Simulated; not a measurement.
# From PBE to G0W0: CaI2 (2H monolayer), part 2 of 2

Aim: the quasiparticle gap of CaI2 (2H monolayer), starting from PBE.

PBE, then G0W0 on it, plane waves, PAW. Known limits of the many-body steps: finite bands, screening cutoff and k mesh; no spin-orbit coupling in G0W0; screening cutoff under 40 eV in some runs.

So far. Step 3 (Bands along the symmetry lines): Over mesh and path the gap is 3.319 eV, from k = Γ to k = (0.500, 0.000, 0.000). The least direct gap found is 3.488 eV, at k = (0.500, 0.000, 0.000). The program's warnings for this run: xc potential rough in thin density.

In doubt: masses and optical values from hybrid runs of this build are listed as unsure (in some of the runs), which bears on the screening that GW takes from such a start.

## Step 4: One-shot GW

G0W0 replaces the xc potential by a self-energy built once from the orbitals of the start. Levels are corrected in the window of bands that the input names, at points of the mesh.

This step: G0W0 on PBE, plane waves, PAW.

Contents of input.yaml:

```yaml
crystal:
  lattice:
    - [4.3768936051, 0.0, 0.0]
    - [-2.1884468026, 3.7905010517, 0.0]
    - [0.0, 0.0, 31.0]
  atoms:
    - { symbol: Ca, position: [0.3333333333, 0.6666666667, 0.5] }
    - { symbol: I, position: [0.6666666667, 0.3333333333, 0.5627600542] }
    - { symbol: I, position: [0.6666666667, 0.3333333333, 0.4372399458] }
  periodic: [true, true, false]
kpoints:
  mp_grid: { grid: [6, 6, 1] }
hamiltonian:
  xc: pbe
scf:
  occupations: { method: fixed }
  convergence: { dr2_threshold: 1.0e-10 }
gw:
  n_empty_bands: 683
  ecut_chi: 70.0
  qp_bands: [v2, c2]
  qp_kpoints: band_edges
  screening: { model: contour_deformation }
```

Launch:

```
dft run input.yaml --threads 4 --pin off --max-ram 13824MiB --backend cpu --events-out ev --progress --plain --runs-dir out
```

Numbers of over 12 decimals in the logs are rounded to 6 here.

What it wrote:

```text
[...]
Crystal: 3 atoms, lattice volume = 514.309 Å³
Basis set: ecut = 420 eV, 10129 PW (Γ)
Bands: 27, of which v1, the nominal top of the filled ones, is band 22 counted from 1 (21 counted from 0)
Symmetry: 12 space group operations
[...]
k-points: 7 of 36 (time reversal used)
[...]
SCF iter   1: F=—  HF=-16847.296071 eV  |F-HF|=—  |Δ(HF+E_count)|=         —  Δρ=7.02e-4  dr2=8.83e-3  ethr=1.77e-3  ⟨swp⟩=12.0  Hψ=1307  notcnv=0  defer=20
[...]
SCF iter   9: F=-16847.296185 eV  HF=-16847.296185 eV  |F-HF|=5.46e-11  |Δ(HF+E_count)|=  1.38e-10  Δρ=4.08e-8  dr2=1.38e-11  ethr=1.00e-12  ⟨swp⟩=23.9  Hψ=1480  notcnv=0
SCF 1 converged in 9 iterations: F = -16847.296185 eV  dr2 = 1.38e-11
[...]
G₀W₀ screening: q 1/7
[... further progress lines ...]
SCF converged after 9 iterations
Free energy (F): -16847.296185 eV
[...]
Internal energy: -16847.296185 eV  (E = F + TS)
E sigma→0 (E₀):  -16847.296185 eV
Fermi energy:    -6.726299 eV
[...]
--- Band table (eV; the first three rows and the last of 7) ---
  k-point 0: bands = [... 18 lower, -7.0346, -7.0346, -6.7263, -6.7263, -2.5416, -2.3895, -1.8879, -1.8879, ... 1 higher]
  k-point 1: bands = [... 18 lower, -7.2755, -7.0988, -7.0002, -6.8870, -2.7342, -1.8291, -1.8019, -1.7869, ... 1 higher]
  k-point 2: bands = [... 18 lower, -8.0931, -7.2248, -7.1686, -6.9364, -3.2417, -1.6086, -1.4748, -1.4703, ... 1 higher]
  k-point 6: bands = [... 18 lower, -8.2565, -8.2111, -7.9125, -6.8817, -2.7821, -1.7814, -1.1579, -1.0192, ... 1 higher]
--- G₀W₀: contour deformation, 6 samples at zero and on the imaginary axis and 2 off it, 36 q-points, 683 empty bands' worth ---
  eigenvalues of the whole cell's RPA ε∞ on this k-mesh (on a slab, of 1 + 4πα/V) = 1.1684, 1.5933, 1.5933; static W/v taken at q = 0 is 0.751049
  gw.qp_kpoints: band_edges: 7 of 7 stored k-points solved, in 1 pass; an edge of the gap read off the rows below is read off those points alone
  `?` marks the rows in doubt; gw_qp.tsv's column doubts and the gw_qp event give each row's grounds
    ik  band        ε_KS         Σx   Σc(E_QP)       V_xc       Z   E_QP_lin       E_QP  E_QP is
     0    21     -6.7263   -17.4065     1.3758   -14.6713  0.7978    -8.1162    -8.0857  root
     0    22     -6.7263   -17.4065     1.3758   -14.6713  0.7978    -8.1162    -8.0857  root
     0    23     -2.5416    -5.0450    -2.8812    -8.7042  0.8380    -1.7559    -1.7636  root
     0    24     -2.3895    -6.7221    -4.2623   -12.7930  0.7899    -0.5082    -0.5809  root
     1    21     -7.0002   -16.8913     1.5446   -13.8451  0.7964    -8.5439    -8.5019  root
     1    22     -6.8870   -17.2299     1.4078   -14.4477  0.7959    -8.2938    -8.2615  root
     1    23     -2.7342    -6.3559    -3.9939   -11.9552  0.7963    -1.0765    -1.1288  root
     1    24     -1.8291    -7.1409    -4.1910   -13.1174  0.7882     0.0318    -0.0437  root
     2    21     -7.1686   -16.9971     1.4840   -14.1087  0.7922    -8.6094    -8.5730  root
     2    22     -6.9364   -16.9694     1.5041   -13.9943  0.7964    -8.4470    -8.4074  root
     2    23     -3.2417    -5.5868    -3.6943   -10.6837  0.8071    -1.8044    -1.8390  root
     2    24     -1.6086    -7.2509    -4.1611   -13.2851  0.7923     0.3441     0.2645  root
     3    21     -7.2864   -17.1037     1.6057   -14.0226  0.7914    -8.8042    -8.7618  root
     3    22     -6.8944   -17.0605     1.4821   -14.1269  0.7963    -8.3839    -8.3459  root
     3    23     -3.4069    -5.2776    -3.5568   -10.1375  0.8112    -2.0757    -2.1039  root
     3    24     -1.4536    -7.1377    -4.1454   -13.0989  0.7915     0.4392     0.3622  root
     4    21     -7.2323   -16.8317     1.5001   -13.9107  0.7918    -8.6914    -8.6533  root
     4    22     -6.9345   -17.0073     1.5158   -14.0140  0.7966    -8.4520    -8.4121  root
     4    23     -3.0111    -5.9910    -3.8834   -11.3988  0.8008    -1.4418    -1.4866  root
     4    24     -1.8060    -7.1314    -4.4486   -13.5037  0.7820     0.2143     0.1178  root
     5    21     -7.5323   -16.6786     1.6208   -13.5895  0.7876    -9.0446    -9.0006  root
     5    22     -6.8949   -17.0665     1.4822   -14.1332  0.7963    -8.3841    -8.3461  root
     5    23     -3.1142    -5.6850    -3.7530   -10.8597  0.8045    -1.6553    -1.6924  root
     5    24     -1.4976    -7.4359    -4.9702   -14.4759  0.7661     0.7084     0.5722  root ?
     6    21     -7.9125   -16.5286     1.8287   -13.1448  0.7822    -9.5241    -9.4676  root
     6    22     -6.8817   -17.0969     1.4684   -14.1890  0.7961    -8.3583    -8.3212  root
     6    23     -2.7821    -5.9514    -3.9580   -11.4108  0.7969    -1.2340    -1.2808  root
     6    24     -1.7814    -6.6740    -4.7422   -13.3474  0.7765     0.2535     0.1497  root ?
```

It took 14 min on 4 threads of Arm Neoverse V1, shared host; peak memory 9.4 GiB; 55 min of CPU time.

This step gave:

| Item | Value |
| --- | --- |
| bands summed | 705 |
| plane waves in the screening matrix | 625 |
| q-points in the mesh | 36 |
| G0W0 gap over the corrected points | 5.982 eV |
| k of the valence top | 0, 0, 0 |
| k of the conduction bottom | 0, -0.5, 0 |
| starting gap on the mesh | 3.319 eV |
| Z at the valence top | 0.7978 |
| Z at the conduction bottom | 0.8112 |
| least direct G0W0 gap over the corrected points | 6.242 eV |

Over all 7 irreducible mesh points the G0W0 gap is 5.982 eV, from k = Γ to k = (0.000, -0.500, 0.000). The PBE gap of this run on the mesh is 3.319 eV. The two states that bound the G0W0 gap lie that far apart at the start, so the correction of the gap is 5.982 − 3.319 = +2.663 eV. The program marks 2 of the 28 corrected levels as in doubt (energies apart), neither edge state among them.

Labels follow the order of the start: v1 is the top filled band, c1 the lowest empty one; levels that stay degenerate share a row, the window can cut a multiplet, doubted levels are not marked in this list, bands outside the window were not corrected, and the list may be a part of the corrected levels. Levels before and after the correction, in eV, zero at the valence-band top of each column:

```
           conduction bottom  valence top
Kohn-Sham               3.32         0.00
     G0W0               5.98         0.00
```

```
                   level  occupation  energy (eV)
Kohn-Sham        Γ v2-v1           2        0.000
Kohn-Sham           Γ c1           0        4.185
Kohn-Sham           Γ c2           0        4.337
Kohn-Sham  (0 -0.5 0) v2           2       -0.560
Kohn-Sham  (0 -0.5 0) v1           2       -0.168
Kohn-Sham  (0 -0.5 0) c1           0        3.319
Kohn-Sham  (0 -0.5 0) c2           0        5.273
     G0W0        Γ v2-v1           2        0.000
     G0W0           Γ c1           0        6.322
     G0W0           Γ c2           0        7.505
     G0W0  (0 -0.5 0) v2           2       -0.676
     G0W0  (0 -0.5 0) v1           2       -0.260
     G0W0  (0 -0.5 0) c1           0        5.982
     G0W0  (0 -0.5 0) c2           0        8.448
```

The parts of the quasiparticle energy for the two states that bound the G0W0 gap, in eV on the run's own scale (QP = start + Σx + Σc − Vxc, with Σc at the quasiparticle energy):

```
             edge                       k  band   start       Σx      Σc      Vxc      Z      QP
      valence top                       Γ    21  −6.726  −17.407   1.376  −14.671  0.798  −8.086
conduction bottom  (0.000, -0.500, 0.000)    23  −3.407   −5.278  −3.557  −10.137  0.811  −2.104
```

## Step 5: Spin-orbit coupling

This run has two-component orbitals with spin-orbit coupling.

This step: DFT, PBE with spin-orbit coupling, plane waves, PAW.

input.yaml, the sections that differ from step 4:

```yaml
kpoints:
  mp_grid: { grid: [6, 6, 1] }
  band_path:
    path:
      - [0, 0, 0]
      - [0.5, 0, 0]
      - [0.3333333333333, 0.3333333333333, 0]
      - [0, 0, 0]
    npoints: 10
scf:
  occupations: { method: fixed }
  n_extra_bands: 10
magnetization:
  noncollinear: true
  spin_orbit: true
output:
  eigenvalues: true
  forces: true
  stress: true
# crystal, hamiltonian: as in step 4
# gw: removed
```

What it wrote:

```text
[...]
non-collinear run that drives no moment, with spin-orbit: no starting moment large enough to seed its density (crystal.atoms[].spin), no starting occupations that ask for one, no magnetisation constraint and no magnetic field, so the semilocal B_xc is pinned to zero
Crystal: 3 atoms, lattice volume = 514.309 Å³
Basis set: ecut = 420 eV, 10129 PW (Γ), exchange–correlation on 60×60×432 points (8 copies of the dense FFT grid, shifted against one another)
Bands: 54, of which v1, the nominal top of the filled ones, is band 44 counted from 1 (43 counted from 0)
Symmetry: 12 space group operations + 12 with time reversal
[...]
k-points: 7 of 36 (time reversal used)
Projection manifold: j_resolved (fully-relativistic pseudo-atomic orbitals)
[...]
SCF iter   1: F=—  HF=-16853.459938 eV  |F-HF|=—  |Δ(HF+E_count)|=         —  Δρ=7.02e-3  dr2=4.66e-1  dr2_m=0.00e0 (ungated)  ethr=1.04e-3  |M|=0.00e0 ∫|m|=0.00e0 μB  |m|>n=0.0e0 m-floor=0.0e0 τ_xc=0.0e0  β_m=0.30  ⟨swp⟩=3.4  Hψ=3299  notcnv=0  defer=45
[...]
spin=Noncollinear: Resta preconditioning applied to the charge; magnetization (m_x, m_y, m_z) channels mix plain (no charge-response kernel on spin).
SCF iter   2: F=—  HF=-16853.396122 eV  |F-HF|=—  |Δ(HF+E_count)|=   6.38e-2  Δρ=4.71e-3  dr2=1.85e-1  dr2_m=0.00e0 (ungated)  ethr=1.04e-3  |M|=0.00e0 ∫|m|=0.00e0 μB  |m|>n=0.0e0 m-floor=0.0e0 τ_xc=0.0e0  β_m=0.55  ⟨swp⟩=4.0  Hψ=573  notcnv=0  defer=44
[...]
SCF iter   9: F=-16853.405050 eV  HF=-16853.405050 eV  |F-HF|=2.17e-9  |Δ(HF+E_count)|=   5.79e-8  Δρ=5.52e-7  dr2=5.42e-9  dr2_m=0.00e0 (ungated)  ethr=2.27e-10  |M|=0.00e0 ∫|m|=0.00e0 μB  |m|>n=0.0e0 m-floor=0.0e0 τ_xc=0.0e0  ⟨swp⟩=29.3  Hψ=3300  notcnv=0
SCF 1 converged in 9 iterations: F = -16853.405050 eV  dr2 = 5.42e-9
[...]
SCF converged after 9 iterations
Magnetization: |M| = 0.0000 μB,  M = (+0.0000, +0.0000, +0.0000) μB
Absolute magnetization: 0.0000 μB (∫|m|)
  site 0: m = (+0.0000, +0.0000, +0.0000) μB, |m| = 0.0000 μB  (R = 1.32 Å)
  site 1: m = (+0.0000, +0.0000, +0.0000) μB, |m| = 0.0000 μB  (R = 1.32 Å)
  site 2: m = (+0.0000, +0.0000, +0.0000) μB, |m| = 0.0000 μB  (R = 1.32 Å)
Free energy (F): -16853.405050 eV
[...]
Internal energy: -16853.405050 eV  (E = F + TS)
E sigma→0 (E₀):  -16853.405050 eV
Fermi energy:    -6.383684 eV
[...]
--- Forces (eV/Å), atoms counted from 1 ---
  atom   1  Ca    -0.00000000    -0.00000000     0.00000000
  atom   2  I     -0.00000000    -0.00000000     0.00879286
  atom   3  I     -0.00000000    -0.00000000    -0.00879286
  max |Σ_I F_I| component: 3.01e-17 eV/Å
--- 2D stress c σ (N/m, compression-positive) ---
        0.031911      -0.000000       0.000000
       -0.000000       0.031911       0.000000
        0.000000       0.000000       0.000000
  P = ½ c Tr σ = 0.0319 N/m
--- Band table (eV; the first three rows and the last of 7) ---
  k-point 0: bands = [... 40 lower, -6.7215, -6.7215, -6.3837, -6.3837, -2.5320, -2.5320, -2.3769, -2.3769, ... 6 higher]
  k-point 1: bands = [... 40 lower, -6.7651, -6.7651, -6.6785, -6.6785, -2.7223, -2.7223, -1.8388, -1.8388, ... 6 higher]
  k-point 2: bands = [... 40 lower, -7.0695, -7.0695, -6.7317, -6.7317, -3.2309, -3.2309, -1.5979, -1.5979, ... 6 higher]
  k-point 6: bands = [... 40 lower, -7.8527, -7.6422, -6.8197, -6.8086, -2.8128, -2.7300, -1.7696, -1.7664, ... 6 higher]
```

It took 57 s on 4 threads; peak memory 2.1 GiB; 3.8 min of CPU time.

Numbers from this step:

```
filled bands                    : 44
gap                             : 2.987 eV
valence top at                  : Γ
conduction bottom at            : M
least direct gap                : 3.319 eV
cell height                     : 31 Å
thickness between outer atoms   : 3.891 Å
ionisation potential (top face) : 6.384 eV
electron affinity (top face)    : 3.397 eV
```

Over mesh and path the gap is 2.987 eV, from k = Γ to k = (0.500, 0.000, 0.000). The least direct gap found is 3.319 eV, at k = (0.500, 0.000, 0.000). PBE+SOC against PBE: 2.987 − 3.319 = −0.332 eV, with the same mesh, set of files (read in its fully relativistic form for the spin-orbit run) and cutoff, and both edges at the same k points.

## Step 6: Side by side

Each gap is the least one over the points named; times are wall times on shared hosts, not benchmarks. A G0W0 time includes the run's own self-consistent start. Rows marked * are further runs, not shown as steps, whose inputs differ from the G0W0 step on the same start in the columns given; solver thresholds can differ too. Symmetry makes (0.500, 0.000, 0.000) and (0.000, -0.500, 0.000) one point.

```
    level   mesh       files, cutoff  bands summed, screening                         points  gap (eV)  valence top       conduction bottom  least direct gap (eV)    time
      PBE  6×6×1  soft_2 PAW, 420 eV                        -                  mesh and path     3.319            Γ   (0.500, 0.000, 0.000)                  3.488   8.1 s
  PBE+SOC  6×6×1  soft_2 PAW, 420 eV                        -                  mesh and path     2.987            Γ   (0.500, 0.000, 0.000)                  3.319    57 s
G0W0@PBE*  6×6×1  soft_2 PAW, 420 eV               134, 21 eV  all 7 irreducible mesh points     5.742            Γ  (0.000, -0.500, 0.000)                  6.014    43 s
G0W0@PBE*  6×6×1  soft_2 PAW, 420 eV               339, 42 eV  all 7 irreducible mesh points     5.808            Γ  (0.000, -0.500, 0.000)                  6.084   3 min
 G0W0@PBE  6×6×1  soft_2 PAW, 420 eV               705, 70 eV  all 7 irreducible mesh points     5.982            Γ  (0.000, -0.500, 0.000)                  6.242  14 min
G0W0@PBE*  3×3×1  soft_2 PAW, 420 eV               339, 42 eV  all 3 irreducible mesh points     5.959            Γ   (0.000, 0.333, 0.000)                  6.009    48 s
```

## Step 7: Results

```
PBE gap over mesh and path                      : 3.319 eV, from k = Γ to k = (0.500, 0.000, 0.000)
G0W0@PBE gap over all 7 irreducible mesh points : 5.982 eV, from k = Γ to k = (0.000, -0.500, 0.000)
PBE+SOC gap over mesh and path                  : 2.987 eV
GW settings                                     : 6×6×1 mesh, 683 empty bands, screening to 70 eV
known limits                                    : finite bands, screening cutoff and k mesh; no spin-orbit coupling in G0W0; screening cutoff under 40 eV in some runs
```

What this shows: Over all 7 irreducible mesh points the G0W0 gap is 5.982 eV, from k = Γ to k = (0.000, -0.500, 0.000). The PBE gap of this run on the mesh is 3.319 eV. The two states that bound the G0W0 gap lie that far apart at the start, so the correction of the gap is 5.982 − 3.319 = +2.663 eV. The valence state moves by −8.086 − (−6.726) = −1.360 eV and the conduction state by −2.104 − (−3.407) = +1.303 eV, on the run's own scale; with 134 bands the edge states move by −0.821 and +1.601 eV, so the split between the edges depends on the bands and cutoff. Both edges that PBE shows over mesh and path lie at k points where levels were corrected. Levels at other points were not corrected, so a lower G0W0 gap elsewhere in the zone is not ruled out. From 134 bands and 21 eV to 705 bands and 70 eV the gap moves by 5.982 − 5.742 = +0.240 eV (rung by rung 5.742, 5.808, 5.982 eV); bands and screening cutoff rise together, so their parts are not told apart. A line in one over the bands through the two highest rungs gives 5.982 + (5.982 − 5.808) × 339 / (705 − 339) = 6.143 eV, and through the pair below 5.808 + (5.808 − 5.742) × 134 / (339 − 134) = 5.851 eV. The two differ by 0.292 eV, not under the 0.030 eV asked, so the law does not hold well over these rungs and the limit is not known. With the 3×3×1 mesh in place of the 6×6×1 mesh and all else as in the G0W0@PBE row with 339 bands, the gap differs by 5.959 − 5.808 = +0.151 eV, and that of the start by 3.481 − 3.319 = +0.162 eV; an edge lies at another k point, so this need not be the shift of one pair of states. G0W0 on other starts in this series, not shown as steps and not all at these settings: 6.137 eV on HSE06 (6×6×1, soft_2 PAW, 339 bands, 42 eV). PBE+SOC against PBE: 2.987 − 3.319 = −0.332 eV, with the same mesh, set of files (read in its fully relativistic form for the spin-orbit run) and cutoff, and both edges at the same k points. What spin-orbit coupling does to the G0W0 levels was not computed, so no sum with the G0W0 gap is formed. For the G0W0 step: the program marks 2 of the 28 corrected levels as in doubt (energies apart), neither edge state among them. The G0W0 runs are scalar-relativistic. G0W0 is shown with one set of atomic data (soft_2 PAW), so the error from the files is not known here. A screening cutoff under 40 eV is crude: G0W0@PBE with 134 bands at 21 eV. Failed or unusable runs on PBE in this series, left out of the table: G0W0@PBE (6×6×1 mesh, soft_2 PAW files, 420 eV, 1256 empty bands) reached its time limit after 25 min.

[Paths, hosts, dates, memory and timing lines, banners, echoed tables and standing remarks are left out of the program output.]

[Logs are printed without paths, hosts, clocks, repeated set-up lines and the standing remarks that a program may print on its own settings, such as how far it seeks lower states.]

[Runs of the session that timed out or met a known fault of the program may be left out.]

[Cells called generated may have been cut or substituted from an entry of the Crystallography Open Database or the Materials Project.]

[Hosts, paths, dates, database ids (printed as entryN), source tags and the programs' standing remarks are cut or masked in the printed files.]
